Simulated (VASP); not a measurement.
# Spin-orbit corrections to the gaps of hypothetical zinc-blende BiB at Γ, X and L

A hybrid-functional band structure is much cheaper without spin-orbit coupling than with it. For a compound of bismuth the coupling is too large to leave out, so it is useful to know whether the split-off energy Δ₀ at Γ is enough to correct the other gaps by hand. We derive the usual one-third and two-thirds rules and apply them to zinc-blende BiB, a hypothetical crystal of which no sample is known.

## Splitting of the p states

Without spin-orbit coupling the valence top at Γ is a p-like triplet, sixfold with spin. Within it we write

H_so = (Δ₀/3) L·σ

where L is the orbital angular momentum in units of ħ and σ the vector of Pauli matrices. The first approximation is to let H_so act only inside this triplet. Since L·σ = j(j+1) − l(l+1) − 3/4 with l = 1, its value is +1 for j = 3/2 and −2 for j = 1/2. Four states rise by Δ₀/3, two fall by 2Δ₀/3, and their mean stays in place.

An s-like or singly degenerate conduction level does not move to first order. Every gap measured from the valence top therefore shrinks by the same amount:

E₀ = E₀⁽⁰⁾ − Δ₀/3

E_X = E_X⁽⁰⁾ − Δ₀/3

At L the crystal field separates the p state along [111] from the two across it. If this separation is large compared with the spin-orbit energy, only the transverse pair matters, and L·σ reduces to L_zσ_z = ±1, with z along [111]. The pair splits symmetrically. If its atomic make-up is the same as at Γ, the prefactor is also the same, and

Δ₁ = 2Δ₀/3

The two transitions to the conduction level at L are then E₁ = E₁⁽⁰⁾ − Δ₁/2 and E₁ + Δ₁ = E₁⁽⁰⁾ + Δ₁/2. The upper valence level at L lies below the new valence top by

V_L = V_L⁽⁰⁾ + Δ₀/3 − Δ₁/2

The last two terms cancel: in this model the upper level at L rises exactly as far as the top at Γ.

## Numbers for BiB

All inputs are computed. Δ₀ comes from the calculation with spin-orbit coupling that also serves as the reference below, so the comparison tests how the splitting is shared among the levels, not its size at Γ.

| quantity | symbol | value | unit | origin |
| --- | --- | --- | --- | --- |
| direct gap at Γ without spin-orbit coupling | E_0^(0) | 0.8475 | eV | computed [1] |
| direct gap at L without spin-orbit coupling | E_1^(0) | 2.671 | eV | computed [1] |
| depth of the twofold valence level at L below the top, without spin-orbit coupling | V_L^(0) | 1.732 | eV | computed [1] |
| lowest conduction level at X above the valence top, without spin-orbit coupling | E_X^(0) | 1.382 | eV | computed [1] |
| split-off energy at Γ | Δ_0 | 1.30 | eV | computed [2] |

[1] Computed: VASP 6.6.1, plane waves and PAW, Kohn-Sham DFT, HSE06.

[2] Computed: VASP 6.6.1, plane waves and PAW, Kohn-Sham DFT, HSE06, spin-orbit coupling.

The valence top rises by

Δ₀/3 = 1.30 eV / 3 = 0.433 eV

which gives the gaps to Γ and X:

E₀ = 0.8475 eV − 0.433 eV = 0.4145 eV

E_X = 1.382 eV − 0.433 eV = 0.9490 eV

The valence splitting at L is

Δ₁ = 2 × 1.30 eV / 3 = 0.867 eV

and the transitions and the valence depth there follow:

E₁ = 2.671 eV − 0.867 eV / 2 = 2.237 eV

E₁ + Δ₁ = 2.671 eV + 0.867 eV / 2 = 3.104 eV

V_L = 1.732 eV + 0.433 eV − 0.867 eV / 2 = 1.732 eV

In these last three lines a calculator shows a final 5 in the fourth decimal; rounding it up or down has no bearing on what follows.

## Comparison with the full calculation

The reference is a calculation with the same cell and functional, HSE06, in which spin-orbit coupling is included.

| quantity | this estimate | held against | unit | estimate less reference |
| --- | --- | --- | --- | --- |
| direct gap at Γ | 0.4145 | 0.5791 (a) | eV | −0.165 |
| gap to X | 0.9490 | 1.139 (a) | eV | −0.190 |
| splitting at L | 0.867 | 0.883 (a) | eV | −0.016 (−1.8 %) |
| E₁ | 2.237 | 2.321 (a) | eV | −0.084 |
| E₁ + Δ₁ | 3.104 | 3.204 (a) | eV | −0.10 |
| depth of the valence level at L | 1.732 | 1.631 (a) | eV | +0.10 |

(a) Full calculation, as in [2].

The splitting at L comes out 1.8 % too small, but the gaps from the valence top are poor. The estimate is too low by 0.165 eV at Γ and by 0.190 eV at X. At Γ that is more than a quarter of the reference gap. Both E₁ transitions are too low by about 0.1 eV.

## Where the gaps go wrong

The full calculation narrows the gap at Γ by about 0.27 eV and the gap to X by about 0.24 eV, where the rule demands 0.433 eV at both. The conduction level at L, found by subtracting the valence depth from the direct gap there, also comes closer to the valence top by about 0.25 eV. Conduction levels at three different k points agree, so the fault lies mainly with the valence top: it rises too little.

The conduction minimum at Γ is not to blame. In the calculation without spin-orbit coupling it is a single level, as the rule assumes, and the threefold p-like conduction level lies well above it.

The neglected coupling to higher p-like levels has the right sign. Let a conduction triplet lie at a distance D above the valence triplet, and let the spin-orbit operator between them be (Δ′/3) L·σ. In second order the j = 3/2 states are pushed down by

u = (Δ′/3)²/D

and the j = 1/2 states, whose matrix element is twice as large, by 4u. If δ is the first-order splitting, the full splitting is Δ₀ = δ + 3u, while the top rises by only

δ/3 − u = Δ₀/3 − 2u

The calculation without spin-orbit coupling puts D at about 3.4 eV. We assume Δ′ to be about as large as Δ₀, which is reasonable because the full calculation splits the conduction triplet by a similar amount, about 1.4 eV. Then 2u is about 0.11 eV, which accounts for over half of the miss at Γ and at X. Still higher p-like levels add to it with the same sign; that they supply the rest is a conjecture. The coarse 4×4×4 mesh of the hybrid calculations is a less likely cause, because it is common to both runs and its error should largely cancel in the shifts.

At L the same mechanism pushes both members of the valence pair down equally, since L_zσ_z = ±1 gives equal squares. This fits the nearly equal misses of the two transitions.

It also makes the good value of Δ₁ look partly fortunate. The Δ₀ put into the two-thirds rule already contains the second-order part 3u, which the pair at L does not acquire in this way. Something at L must make up the difference. One candidate is the discarded spin-flip part of L·σ, which couples only the lower member of the pair to p states along [111]; such states in the conduction band push it down and widen the splitting, while those in the valence band below oppose this. Another is a larger bismuth share in the pair at L than at Γ. The numbers used here do not decide between them.

## What the miss says about BiB

Spin-orbit coupling in this crystal comes almost entirely from bismuth. It can link the valence and conduction p states strongly only if both have appreciable weight on that atom. The size of the miss therefore points to a covalent bond, with the p states shared between boron and bismuth, and to a spin-orbit energy that is no longer small beside the distance between the bonding and antibonding levels.

For BiB the two-thirds rule can be used for the splitting at L, and the E₁ transitions can be trusted to about 0.1 eV. The one-third rule gives the right direction for the gaps at Γ and X but overstates their narrowing by more than half, so these gaps need the full calculation.

Wall times in the study that this comes from, which may hold more runs than are used here (VASP, BiB, 2 atoms, cutoff 420 eV), all on 4 MPI ranks of AMD EPYC 9R45 (Zen 5), shared host:

| run | level | k-mesh | wall time |
| --- | --- | --- | --- |
| cell relaxation | PBE | 5×5×5 | 1.4 s |
| SCF and bands | HSE06 | 4×4×4 | 1.9 min |
| SCF and bands | HSE06, spin-orbit | 4×4×4 | 15 min |

[Starting structures of one or more of these runs were taken from the Crystallography Open Database.]
